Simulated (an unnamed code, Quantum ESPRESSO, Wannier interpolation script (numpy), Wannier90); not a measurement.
# 2H CoCl2 monolayer in the unnamed code and in Quantum ESPRESSO with Wannier90, part 3 of 3

Aim: run one cell of 2H CoCl2 monolayer through two programs and see how far the Hall conductivities agree.

unnamed code, and Quantum ESPRESSO with Wannier90; PBE, plane waves, spinors with spin–orbit coupling; Wannier interpolation.

So far. Step 7 (Berry-phase sums): On the meshes from coarse to fine the spin Hall component z:xy at 300 K reads 0.178, 0.180 and 0.180 (hbar/e) e²/h. The last step changes it by under 1 %, so at the Fermi energy the sum has settled for this model. Step 8 (SCF on spinors, Quantum ESPRESSO): The run ends ferromagnetic, in the typed pattern.

## Step 12: Interpolation on dense meshes

Level of this step: Wannier interpolation of PBE plane-wave DFT on spinors with spin-orbit coupling, PseudoDojo norm-conserving fully relativistic potentials; rigid bands, intrinsic parts; majority spin along the axis (Wannier interpolation script (numpy)).

The same sums are made on Wannier90's model.

A script takes Wannier90's subspace and gauge as they are, with no iterations of its own, and reads the exact spin matrices. Pairs of states closer than 0.02 eV are damped in the spin and orbital sums (the key broadening serves the optics alone). Meshes are rounded to multiples of the Wannier mesh, and the results are averaged over the point group, which imposes its zeros and equalities. The cell holds 15.9 Å along the normal, vacuum included. Logs give S/cm of that cell; tables and results give the sheet's conductance, and components with a current or field along the normal have no meaning. The axis is that of the majority spin, which the programs print as a positive magnetization.

Contents of berry.in:

```
seed = w
model = wannier90
reduce_mesh = true
fermi_energy = -1.18030
temperature = 300
threads = 4
electrons = 23
moments = 0.000 -0.000 2.447  -0.000 0.000 0.217  0.000 -0.000 0.217
meshes = 55 55 1  120 120 1  180 180 1
outer_window = -17.82 20.1
frozen_window = -17.82 1.82
broadening = 0.2
plane = -0.5 -0.5 -0.0  1 0 0  0 1 0
plane_points = 61
node_window = 0.2
node_mesh = 14
```

The run is started by

```sh
$ python berry.py berry.in
```

What it wrote:

```text
Wannier interpolation of Berry-phase quantities

 bands 94, functions 28, k-points 25 (5 5 1), neighbours 8
 states in the outer window: 76 to 93; frozen: 26 to 26
 subspace: Omega_I = 20.5819 A^2 [...]; least singular value of the projections 4.61e-01; [...]; share on the trial orbitals 0.9839
 total spread 27.9760 A^2
   n      centre (A)                     spread (A^2)
   1    0.0000    0.0000    7.9750     1.8204
   2    0.0000    0.0000    7.9750     1.9365
   3    0.0000    0.0000    7.9750     0.5271
   4    0.0000    0.0000    7.9750     0.5965
   5    0.0000   -0.0029    7.9750     0.4810
   6    0.0000   -0.0029    7.9750     0.5711
[...]
sums are averaged over 12 operations of the point group (6 with time reversal)
 Fermi level of the model for 23 electrons at 300 K: -1.1749 eV (+5 meV from the typed one)
 model ready after 1 s

 anomalous Hall conductivity at the Fermi level (S/cm)
   mesh            T = 0: yz          zx          xy    |  T: yz          zx          xy       seconds   points summed
   55   55    1          0.0         0.0       128.0  |         0.0         0.0       118.9       1.1      3025
  120  120    1          0.0         0.0       127.7  |         0.0         0.0       118.2       1.0      2725
  180  180    1          0.0         0.0       132.5  |         0.0         0.0       119.1       2.2      5875
 mesh 55 55 1: spin Hall z:xy x:yz y:zx      47.7      -1.5      -3.7; orbital       1.0     -59.0      20.5; Nernst   0.000   0.000   0.681
 mesh 120 120 1: spin Hall z:xy x:yz y:zx      47.4      -1.5      -3.7; orbital       0.5     -59.0      21.2; Nernst   0.000   0.000   0.694
 mesh 180 180 1: spin Hall z:xy x:yz y:zx      47.8      -1.5      -3.7; orbital       0.9     -59.0      20.5; Nernst   0.000   0.000   0.682
 largest part removed by the averaging on the shifted mesh 55 55 1 (noise of model and mesh): ahc 0, shc 0, ohc 1

 at the Fermi level, T = 300 K: states below 23.000, density of states 4.243 /eV a cell
 anomalous Nernst conductivity yz zx xy (A/(m K)):     0.000     0.000     0.682
 plasma energies xx yy zz (eV):    0.904    0.904    0.000
 spin moment of the model (muB):    0.000    0.000    2.997
 orbital moment about the atoms (muB):   0.0000   0.0000   0.3540
 spin Hall conductivity ((hbar/e) S/cm); rows current, columns field
   x         0.0        0.0        0.0
             0.0        0.0       -1.5
             0.0        3.7        0.0
   y         0.0        0.0        1.5
             0.0        0.0        0.0
            -3.7        0.0        0.0
   z         0.0       47.8        0.0
           -47.8        0.0        0.0
             0.0        0.0        0.0
 orbital (atom-centred) Hall conductivity ((hbar/e) S/cm); rows current, columns field
   x         0.0        0.0        0.0
             0.0        0.0      -59.0
             0.0      -20.5        0.0
   y         0.0        0.0       59.0
             0.0        0.0        0.0
            20.5        0.0        0.0
   z         0.0        0.9        0.0
            -0.9        0.0        0.0
             0.0        0.0        0.0
[...]
curvature map on 61 x 61 points: largest |Omega| x y z (A^2)        0.0        0.0       53.4

 touching points of neighbouring bands within 0.2 eV: 0 found (0 s; the search isn't exhaustive)
    k (fractional)              lower band  E-EF (eV)  Chern number

 done after 7 s
```

Wall time 7.7 s (4 threads of Arm Neoverse V2, shared host); peak memory 0.19 GiB; 21 s of CPU time.

The model follows the run's bands within 1.5 eV of the Fermi energy to 3.3 meV r.m.s. and 16 meV at worst, inside the 50 and 400 meV that were set as limits.

On the meshes from coarse to fine the Hall conductance at 300 K reads 0.489, 0.487 and 0.491 e²/h. The last step changes it by under 1 %, so at the Fermi energy the sum has settled for this model.

On the meshes from coarse to fine the spin Hall component z:xy at 300 K reads 0.196, 0.195 and 0.197 (hbar/e) e²/h. The last step changes it by under 1 %, so at the Fermi energy the sum has settled for this model.

## Step 13: The two chains compared

Potentials: norm-conserving in the unnamed code, norm-conserving in Quantum ESPRESSO (the same PseudoDojo files). Cutoffs 1040 and 1115.7 eV, self-consistent meshes 7×7×1 and 7×7×1, smearing 0.05 and 0.05 eV.

```csv
quantity,unnamed code,Quantum ESPRESSO
"Hall conductivity, xy (e²/h)",0.485,0.491
"Nernst conductivity, xy (nA/K)",1.25,1.087
spin Hall conductivity ((hbar/e) e²/h),0.18,0.197
"miss along the path near the Fermi energy, r.m.s. (eV)",0.003582,0.0033
```

The runs together. Table of anomalous Hall conductivity by shift of the Fermi energy, zero at the neutral filling:

```csv
shift of the Fermi energy (eV),unnamed code (e²/h),Quantum ESPRESSO (e²/h)
-1.50,-0.836,-0.835
-1.40,-1.20,-1.24
-1.30,-0.842,-0.9
-1.20,-0.191,-0.196
-1.10,-0.035,-0.031
-1.00,-0.117,-0.114
-0.90,-0.185,-0.185
-0.80,-0.333,-0.333
-0.65,-0.73,-0.728
-0.55,-0.364,-0.361
-0.45,-0.145,-0.146
-0.35,-0.061,-0.061
-0.25,0.027,0.027
-0.15,0.42,0.421
-0.05,0.711,0.671
0.00,0.485,0.49
0.05,0.274,0.286
0.15,0.072,0.068
0.25,-0.034,-0.021
0.35,-0.005,-0.002
0.45,0.007,0.008
0.55,0.27,0.296
0.65,0.68,0.686
0.80,0.261,0.257
0.90,0.266,0.258
1.00,0.233,0.205
1.10,-0.228,-0.254
1.20,0.021,0.019
1.30,0.001,0.001
1.40,0,0
1.50,0,0
```

## Step 14: A check by hand

The log gives 119.1 S/cm for a cell 15.95 Å high. A sheet's conductance is that value times the height: 119.1 S/cm × 15.95×10⁻⁸ cm = 1.900×10⁻⁵ S. One quantum is e²/h = 3.874×10⁻⁵ S, so the sheet carries 0.491 e²/h, whatever the vacuum.

## Step 15: Summary of results

```json
{
 "Hall conductivity, xy, the unnamed code": "0.485 e²/h",
 "Hall conductivity, xy, Quantum ESPRESSO": "0.491 e²/h",
 "spin Hall conductivity, the unnamed code": "0.18 (hbar/e) e²/h",
 "spin Hall conductivity, Quantum ESPRESSO": "0.197 (hbar/e) e²/h"
}
```

What this shows: The Hall conductivities, 0.485 and 0.491, differ by 1.2 % of the larger. The spin Hall conductivities, 0.18 and 0.197, differ by 8.6 % of the larger. A shift of the Fermi energy by ±0.1 eV moves the largest component of the unnamed-code model between 0.153 and 0.724 e²/h, so doping, disorder or another functional can change it much. Leaving out the off-diagonal position elements (the tight-binding limit) moves the Hall vector by 0.69 %. Over the scan the two curves (xy) lie furthest apart at a shift of -1.35 eV (-1.18 against -1.25), which is 5.7 % of the larger curve's peak. Both models are summed by one script on like meshes, so this tests the states and the Wannier functions, not the sum. The spin operators differ too: projected for the unnamed code, exact for Quantum ESPRESSO. The self-consistent runs give net moments of 3.00 and 3.00 μB a cell. In the results only the spin Hall component with the spin along the moments is given; where spin–orbit splittings are small, it also hangs on the damping of close pairs (0.02 eV here). Only the intrinsic part is computed; wherever there are carriers, scattering adds side-jump and skew parts of either sign. The typed magnetic state was kept; it was not shown to be the lowest, and a real sample may order otherwise. Without a Hubbard U, semilocal functionals describe the d shells of such compounds poorly.

[Logs and program files are shortened in this print: banners, set-up blocks, solver, clock and traceback lines can be left out without a mark of their own.]

[Logs are printed without paths, hosts, clocks, repeated set-up lines and the standing remarks that a program may print on its own settings, such as how far it seeks lower states.]

[Hosts, paths, dates, database ids (printed as entryN), source tags and the programs' standing remarks are cut or masked in the printed files.]

[Where a cell is said to come from a database of computed structures, the database is the Materials Project.]

[Lattice constants of own cells that a recipe calls measured were typed without a cited source.]

[This study's Quantum ESPRESSO runs used version 7.5.]
